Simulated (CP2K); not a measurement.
# Near-edge X-ray absorption of formaldehyde by TDDFT

Wanted: line positions and strengths at the C K and O K edges of formaldehyde.

Main program and level: CP2K 2026.2; linear-response TDDFT with core-valence separation, all-electron GAPW.

**1. Set-up**

Bond lengths: C1–O2 1.225 Å, C1–H3 1.102 Å, C1–H4 1.102 Å. Angles: O2–C1–H3 122.2°, O2–C1–H4 122.2°, H3–C1–H4 115.5°.

**2. Relaxing the start structure**

The start structure is a rough guess, built from the bonding pattern.

run.inp

```
&GLOBAL
  PROJECT mol
  RUN_TYPE GEO_OPT
  PRINT_LEVEL LOW
  PREFERRED_DIAG_LIBRARY SCALAPACK
&END GLOBAL
&MOTION
  &GEO_OPT
    OPTIMIZER BFGS
    MAX_ITER 60
    MAX_FORCE 6.0E-4
    MAX_DR 6.0E-3
    RMS_DR 3.0E-3
  &END GEO_OPT
&END MOTION
&FORCE_EVAL
  &DFT
    BASIS_SET_FILE_NAME BASIS_MOLOPT_UZH
    POTENTIAL_FILE_NAME POTENTIAL_UZH
    CHARGE 0
    &MGRID
      CUTOFF 320
      REL_CUTOFF 40
    &END MGRID
    &SCF
      EPS_SCF 1.0E-6
      MAX_SCF 60
    &END SCF
    &XC
      &XC_FUNCTIONAL PBE
      &END XC_FUNCTIONAL
    &END XC
  &END DFT
  &SUBSYS
    &CELL
      ABC 9 9 9
      PERIODIC XYZ
    &END CELL
    &TOPOLOGY
      &CENTER_COORDINATES
      &END CENTER_COORDINATES
    &END TOPOLOGY
    &COORD
      C    -0.012100    0.002200    0.000000
      O     1.192600   -0.217600   -0.004200
      H    -0.757500   -0.809000    0.001200
      H    -0.422900    1.024500    0.003000
    &END COORD
    &KIND C
      BASIS_SET TZV2P-MOLOPT-PBE-GTH-q4
      POTENTIAL GTH-PBE-q4
    &END KIND
    &KIND O
      BASIS_SET TZV2P-MOLOPT-PBE-GTH-q6
      POTENTIAL GTH-PBE-q6
    &END KIND
    &KIND H
      BASIS_SET TZV2P-MOLOPT-PBE-GTH-q1
      POTENTIAL GTH-PBE-q1
    &END KIND
  &END SUBSYS
&END FORCE_EVAL
```

Command:

```
$ OMP_NUM_THREADS=2 cp2k.psmp -i run.inp -o run.out
```

Numbers of over 12 decimals in the logs are rounded to 6 here.

What it wrote:

```text
 [... set-up and first SCF ...]
    13 DIIS/Diag.  0.49E-06    0.2     0.00000029       -22.8677090034 -1.64E-11
  *** SCF run converged in    13 steps ***
  Electronic density on regular grids:        -11.9999999871        0.0000000129
  Core density on regular grids:               11.9999999994       -0.0000000006
  Total charge density on r-space grids:        0.0000000123
  Total charge density g-space grids:           0.0000000123
  Overlap energy of the core charge distribution:               7.79311e-07
[...]
Total charge density on r-space grids:        0.0000000504
  Total charge density g-space grids:           0.0000000504
  Overlap energy of the core charge distribution:               7.11246e-07
  Self energy of the core charge distribution:                -57.685990
  Core Hamiltonian energy:                                     16.897230
  Hartree energy:                                              23.807187
  Exchange-correlation energy:                                 -5.886780
  Total energy:                                               -22.868352
 ENERGY| Total FORCE_EVAL ( QS ) energy [hartree]            -22.868352
```

Wall time 25 s (2 threads of Arm Neoverse V2, shared host); peak memory 0.5 GiB.

The optimisation converged. Bond lengths (Å): C1–O2 1.216, C–H 1.115.

**3. C K edge, PBEh(45%), aug-cc-pVTZ**

One atom of each bonding pattern is excited: C1 (bonded to O and 2 H).

run.inp

```
&GLOBAL
  PROJECT mol
  RUN_TYPE ENERGY
  PRINT_LEVEL LOW
  PREFERRED_DIAG_LIBRARY SCALAPACK
&END GLOBAL
&FORCE_EVAL
  &DFT
    BASIS_SET_FILE_NAME EMSL_BASIS_SETS
    POTENTIAL_FILE_NAME POTENTIAL
    AUTO_BASIS RI_XAS MEDIUM
    CHARGE 0
    &MGRID
      CUTOFF 300
      REL_CUTOFF 50
      NGRIDS 5
    &END MGRID
    &QS
      METHOD GAPW
    &END QS
    &POISSON
      PERIODIC NONE
      PSOLVER WAVELET
    &END POISSON
    &SCF
      SCF_GUESS ATOMIC
      EPS_SCF 1.0E-07
      MAX_SCF 60
    &END SCF
    &XC
      &XC_FUNCTIONAL
        &HYB_GGA_XC_PBEH
          _BETA 0.45
        &END HYB_GGA_XC_PBEH
      &END XC_FUNCTIONAL
      &HF
        FRACTION 0.45
        &MEMORY
          MAX_MEMORY 3000
        &END MEMORY
      &END HF
    &END XC
    &XAS_TDP
      &DONOR_STATES
        DEFINE_EXCITED BY_INDEX
        ATOM_LIST 1
        STATE_TYPES 1s
        N_SEARCH 2
        LOCALIZE
      &END DONOR_STATES
      TAMM_DANCOFF T
      N_EXCITED 30
      GRID C 150 200
      &KERNEL
        RI_REGION 3
        &XC_FUNCTIONAL
          &HYB_GGA_XC_PBEH
            _BETA 0.45
          &END HYB_GGA_XC_PBEH
        &END XC_FUNCTIONAL
        &EXACT_EXCHANGE
          FRACTION 0.45
        &END EXACT_EXCHANGE
      &END KERNEL
    &END XAS_TDP
    &LOCALIZE
    &END LOCALIZE
  &END DFT
  &SUBSYS
    &CELL
      ABC 10 10 10
      PERIODIC NONE
    &END CELL
    &TOPOLOGY
      &CENTER_COORDINATES
      &END CENTER_COORDINATES
    &END TOPOLOGY
    &COORD
      C    -0.009889    0.002090   -0.000413
      O     1.182483   -0.236907   -0.001119
      H    -0.772634   -0.812124   -0.000161
      H    -0.399960    1.046941    0.001693
    &END COORD
    &KIND C
      BASIS_SET aug-cc-pVTZ
      POTENTIAL ALL
    &END KIND
    &KIND O
      BASIS_SET aug-cc-pVTZ
      POTENTIAL ALL
    &END KIND
    &KIND H
      BASIS_SET aug-cc-pVTZ
      POTENTIAL ALL
    &END KIND
  &END SUBSYS
&END FORCE_EVAL
```

What it wrote:

```text
[banner, memory and clock lines left out]
 [... set-up lines ...]
 [... banner ...]
 TOTAL NUMBERS AND MAXIMUM NUMBERS
  Total number of            - Atomic kinds:                                   3
                             - Atoms:                                          4
                             - Shell sets:                                    44
                             - Shells:                                        46
                             - Primitive Cartesian functions:                 66
                             - Cartesian basis functions:                    160
                             - Spherical basis functions:                    138
  Maximum angular momentum of the orbital basis functions:                     3
 SCF PARAMETERS         Density guess:                                    ATOMIC
                        max_scf:                                              60
                        max_scf_history:                                       0
                        max_diis:                                              4
                        eps_scf:                                        1.00E-07
                        eps_scf_history:                                0.00E+00
                        eps_diis:                                       1.00E-01
                        eps_eigval:                                     1.00E-05
                        level_shift [a.u.]:                             0.000000
                        Mixing method:                           DIRECT_P_MIXING
                        No outer SCF
 Extrapolation method: initial_guess
 Number of electrons:                                                         16
 Number of occupied orbitals:                                                  8
 Number of molecular orbitals:                                                 8
 Number of orbital functions:                                                138
 Number of independent orbital functions:                                    138
 SCF WAVEFUNCTION OPTIMIZATION
  Step     Update method      Time    Convergence         Total energy    Change
     1 P_Mix/Diag. 0.40E+00    5.7     0.20250272      -114.5982410627 -1.15E+02
     2 P_Mix/Diag. 0.40E+00    0.9     0.12213426      -114.4662980231  1.32E-01
     3 P_Mix/Diag. 0.40E+00    0.9     0.08083760      -114.4247098170  4.16E-02
     4 DIIS/Diag.  0.98E-02    0.9     0.05090691      -114.4133965066  1.13E-02
     5 DIIS/Diag.  0.23E-01    0.9     0.01439203      -114.4160294497 -2.63E-03
     6 DIIS/Diag.  0.47E-01    0.9     0.01419817      -114.4142544925  1.77E-03
     7 DIIS/Diag.  0.23E-01    0.9     0.01259040      -114.4160244953 -1.77E-03
     8 DIIS/Diag.  0.23E-02    0.9     0.00125477      -114.4165847679 -5.60E-04
     9 DIIS/Diag.  0.14E-03    0.9     0.00002846      -114.4165897418 -4.97E-06
    10 DIIS/Diag.  0.12E-03    0.9     0.00001503      -114.4165897453 -3.56E-09
    11 DIIS/Diag.  0.28E-04    0.9     0.00000458      -114.4165897486 -3.32E-09
    12 DIIS/Diag.  0.22E-05    0.9     0.00000044      -114.4165897489 -2.53E-10
    13 DIIS/Diag.  0.10E-05    0.9     0.00000017      -114.4165897489 -2.37E-12
    14 DIIS/Diag.  0.43E-06    0.9     0.00000008      -114.4165897489 -4.55E-13
  *** SCF run converged in    14 steps ***
  Electronic density on regular grids:        -12.1727843216        3.8272156784
  Core density on regular grids:               16.0000000000       -0.0000000000
  Hard and soft densities (Lebedev):          -85.8479717324      -82.0207564267
  Total Rho_soft + Rho1_hard - Rho1_soft      -15.9999996273
  Total charge density (r-space):               0.0000003727
  Total Rho_soft + Rho0_soft (g-space):         0.0000002880
  Overlap energy of the core charge distribution:               2.52835e-06
  Self energy of the core charge distribution:               -104.843815
  Core Hamiltonian energy:                                    -12.926388
  Hartree energy:                                              33.402605
  Exchange-correlation energy:                                 -3.492031
  Hartree-Fock Exchange energy:                                -6.321263
  GAPW| Exc from hard and soft atomic rho1:                    -4.744551
  GAPW| local Eh = 1 center integrals:                        -15.491149
  Total energy:                                              -114.416590
  !===========================================================================!
  !                              XAS TDP                                      !
  !    Starting TDDFPT driven X-rays absorption spectroscopy calculations     !
  !===========================================================================!
  # Create and initialize the XAS_TDP environment
 LOCALIZE| The spread relative to a set of orbitals is computed
 LOCALIZE| Orbitals to be localized: Those with index between          1 and        2
 LOCALIZE| Spread defined by the Berry phase operator
 LOCALIZE| Optimal unitary transformation generated by Jacobi algorithm
  XAS_TDP| Reference calculation: Restricted Closed-Shell Kohn-Sham
  XAS_TDP| Tamm-Dancoff Approximation (TDA): On
  XAS_TDP| Transition Dipole Representation: VELOCITY
  XAS_TDP| EPS_PGF_XAS: 1.0E-05 (= EPS_PGF_ORB)
  XAS_TDP| EPS_FILTER: 1.0E-10
  XAS_TDP| Radial Grid(s) Info: Kind,  na,  nr
                                   C, 150, 200
  XAS_TDP| RI Region's Radius:  3.00 Ang
  XAS_TDP| XC Kernel Functional(s) used for the kernel:
 [... set-up lines ...]
  XAS_TDP| Exact Exchange Kernel: Yes
  EXACT_EXCHANGE| Scale: 0.450
  EXACT_EXCHANGE| Potential : Coulomb
  EXACT_EXCHANGE| EPS_SCREENING: 1.0E-08
  XAS_TDP| Overlap matrix occupation:  1.00
  # Localizing core orbitals for better identification
    Spread Functional     sum_in -w_i ln(|z_in|^2)    sum_in w_i(1-|z_in|^2)
                          sum_in w_i(1-|z_in|^2)/n
    Initial Spread (Berry) :                 0.1520695629        0.1518381111
                                             0.0759190556
    Localization by iterative Jacobi rotation
    Localization  for spin   1 converged in      1 iterations
    Spread Functional     sum_in -w_i ln(|z_in|^2)    sum_in w_i(1-|z_in|^2)
                          sum_in w_i(1-|z_in|^2)/n
    Total Spread (Berry) :                   0.1520695077        0.1518380561
                                             0.0759190280
  # Diagonalize localized MOs wrt the KS matrix in the subspace of each excited
    atom for better donor state identification.
  # Assign the relevant subset of the    2  lowest energy MOs to excited atoms
                    Associated    Associated        Distance to   MO spread (Ang^2)
  Spin  MO index    atom index     atom kind    MO center (Ang)   -w_i ln(|z_ij|^2)
     1         2             1             C          7.411E-05           2.759E-02
  # Integrating the xc kernel on the atomic grids ...
      Excited atom, natoms in RI_REGION:
                 1                    4
  # Computing the RI 3-center Coulomb integrals ...
  # Computing the RI 3-center Exchange integrals for batch    1(/   1) of 1 atoms of kind: C
  # Start of calculations for donor state of type 1s for atom   1 of kind C
    The following localized MO(s) have been associated with the donor state(s)
    based on the overlap with the components of a minimal STO basis:
                                             Spin   MO index     overlap(sum)
                                                1          2          1.00806
    The next best overlap for spin 1 is 0.00000 for MO with index    1
    Mulliken population analysis retricted to the associated MO(s) yields:
                                                  Spin  MO index     charge
                                                     1         2      1.009
    Calculations done:
    First singlet XAS excitation energy (eV):                280.917598
  !===========================================================================!
  !     End of TDDFPT driven X-rays absorption spectroscopy calculations      !
  !===========================================================================!
 ENERGY| Total FORCE_EVAL ( QS ) energy [hartree]           -114.416590
```

Run time: 23 s. Hardware: 2 threads; peak memory 1.3 GiB.

138 basis functions. The leading line of an atom is its first one with 35 % of the strongest within 2.5 eV of its lowest line over the strength cut. The first lines with a strength over 0.0015, states within 0.01 eV together:

```csv
atom,energy (eV),states,"strength, one atom"
C1 (bonded to O and 2 H),280.92,1,0.0686
,286.08,1,0.0097
,286.96,1,0.0283
,287.86,1,0.0084
,288.55,1,0.0054
,289.13,1,0.0186
,290.07,1,0.0052
```

On this uncorrected scale the thresholds (GW2X ionisation energy less its shift, from the run below) lie at C1 288.6 eV; lines above them are discretised continuum.

Broadened with Gaussians of full width 0.5 eV, alike atoms added (oscillator strength per eV; rows of zeros left out):

```
E (eV)    sum
280.25  0.001
280.50  0.019
280.75  0.094
281.00  0.119
281.25  0.038
281.50  0.003
285.75  0.005
286.00  0.017
286.25  0.014
286.50  0.008
286.75  0.033
287.00  0.052
287.25  0.021
287.50  0.007
287.75  0.014
288.00  0.013
288.25  0.007
288.50  0.010
288.75  0.014
289.00  0.030
289.25  0.030
289.50  0.008
289.75  0.004
290.00  0.009
290.25  0.007
290.50  0.001
291.00  0.003
291.25  0.009
291.50  0.006
291.75  0.002
292.00  0.011
292.25  0.031
292.50  0.032
292.75  0.011
293.00  0.001
293.25  0.001
293.50  0.009
293.75  0.032
294.00  0.030
294.25  0.008
294.50  0.002
294.75  0.007
```

**4. GW2X correction, C K edge**

Changed: GW2X switched on. The orbitals of the earlier run with this functional and basis are copied in, so most of the SCF is skipped.

run.inp, as its differences from that of step 3:

```diff
@@ -25,3 +25,3 @@
     &SCF
-      SCF_GUESS ATOMIC
+      SCF_GUESS RESTART
       EPS_SCF 1.0E-07
@@ -64,2 +64,4 @@
       &END KERNEL
+      &GW2X
+      &END GW2X
     &END XAS_TDP
```

What it wrote:

```text
 [... SCF ...]
 Total energy:                                              -114.416590
 [...]
  # Start of calculations for donor state of type 1s for atom   1 of kind C
    The following localized MO(s) have been associated with the donor state(s)
    based on the overlap with the components of a minimal STO basis:
                                             Spin   MO index     overlap(sum)
                                                1          2          1.00806
    The next best overlap for spin 1 is 0.00000 for MO with index    1
    Mulliken population analysis retricted to the associated MO(s) yields:
                                                  Spin  MO index     charge
                                                     1         2      1.009
    - GW2X correction for donor MO with spin  1 and MO index    2:
                             iteration                convergence (eV)
                                     1                       11.690076
                                     2                        1.332977
                                     3                        0.008080
      Final GW2X shift for this donor MO (eV):   6.055356
    Calculations done:
    First singlet XAS excitation energy (eV):                286.972951
    Ionization potentials for XPS (GW2X):                    294.664120
  !===========================================================================!
  !     End of TDDFPT driven X-rays absorption spectroscopy calculations      !
  !===========================================================================!
 ENERGY| Total FORCE_EVAL ( QS ) energy [hartree]           -113.905995
```

Run time: 12 s. Hardware: 2 threads; peak memory 1.3 GiB; 19 s of CPU time.

The closing ENERGY line (-113.906 Ha) differs from the SCF total energy (-114.417 Ha); it is printed after the GW2X step and isn't used here.

Against PBEh(45%) in aug-cc-pVTZ, the leading line moves by +6.05 eV, to 286.97 eV.

| atom | GW2X shift (eV) | core ionisation energy (eV) | leading line (eV) | term value (eV) |
| --- | --- | --- | --- | --- |
| C1 | 6.06 | 294.66 | 286.97 | 7.69 |

**5. O K edge, PBEh(45%), aug-cc-pVTZ**

One atom of each bonding pattern is excited: O2 (bonded to C).

run.inp, as its differences from that of step 4:

```diff
@@ -45,3 +45,3 @@
         DEFINE_EXCITED BY_INDEX
-        ATOM_LIST 1
+        ATOM_LIST 2
         STATE_TYPES 1s
@@ -52,3 +52,3 @@
       N_EXCITED 30
-      GRID C 150 200
+      GRID O 150 200
       &KERNEL
@@ -64,4 +64,2 @@
       &END KERNEL
-      &GW2X
-      &END GW2X
     &END XAS_TDP
```

What it wrote:

```text
 [... SCF ...]
 Total energy:                                              -114.416590
 [...]
  # Start of calculations for donor state of type 1s for atom   2 of kind O
    The following localized MO(s) have been associated with the donor state(s)
    based on the overlap with the components of a minimal STO basis:
                                             Spin   MO index     overlap(sum)
                                                1          1          0.99975
    The next best overlap for spin 1 is 0.00000 for MO with index    1
    Mulliken population analysis retricted to the associated MO(s) yields:
                                                  Spin  MO index     charge
                                                     1         1      1.000
    Calculations done:
    First singlet XAS excitation energy (eV):                525.759445
  !===========================================================================!
  !     End of TDDFPT driven X-rays absorption spectroscopy calculations      !
  !===========================================================================!
 ENERGY| Total FORCE_EVAL ( QS ) energy [hartree]           -114.416590
```

It took 11 s on 2 threads; peak memory 1.2 GiB; 17 s of CPU time.

138 basis functions. The leading line of an atom is its first one with 35 % of the strongest within 2.5 eV of its lowest line over the strength cut. The first lines with a strength over 0.0015, states within 0.01 eV together:

```
            atom  energy (eV)  states  strength, one atom
O2 (bonded to C)       525.76       1              0.0503
                       534.16       1              0.0064
                       534.44       1              0.0099
                       534.83       1              0.0081
                       535.12       1              0.0058
                       535.95       1              0.0025
                       538.35       1              0.0109
```

On this uncorrected scale the thresholds (GW2X ionisation energy less its shift, from the run below) lie at O2 533.3 eV; lines above them are discretised continuum.

Broadened with Gaussians of full width 0.5 eV, alike atoms added (oscillator strength per eV; rows of zeros left out):

```csv
E (eV),sum
525.25,0.005
525.50,0.045
525.75,0.094
526.00,0.050
526.25,0.007
531.25,0.001
531.50,0.002
531.75,0.001
532.00,0.001
532.25,0.002
532.50,0.001
533.75,0.002
534.00,0.011
534.25,0.024
534.50,0.027
534.75,0.025
535.00,0.022
535.25,0.011
535.50,0.003
535.75,0.003
536.00,0.005
536.25,0.002
537.00,0.001
537.25,0.001
537.75,0.001
538.00,0.006
538.25,0.019
538.50,0.017
538.75,0.007
539.00,0.005
539.25,0.002
539.50,0.001
```

[end of part 1 of 3]

[Banner, clock and machine lines of the logs are left out without a mark of their own.]

[Logs are printed without paths, hosts, clocks, repeated set-up lines and the standing remarks that a program may print on its own settings, such as how far it seeks lower states.]

[Hosts, paths, dates, database ids (printed as entryN), source tags and the programs' standing remarks are cut or masked in the printed files.]
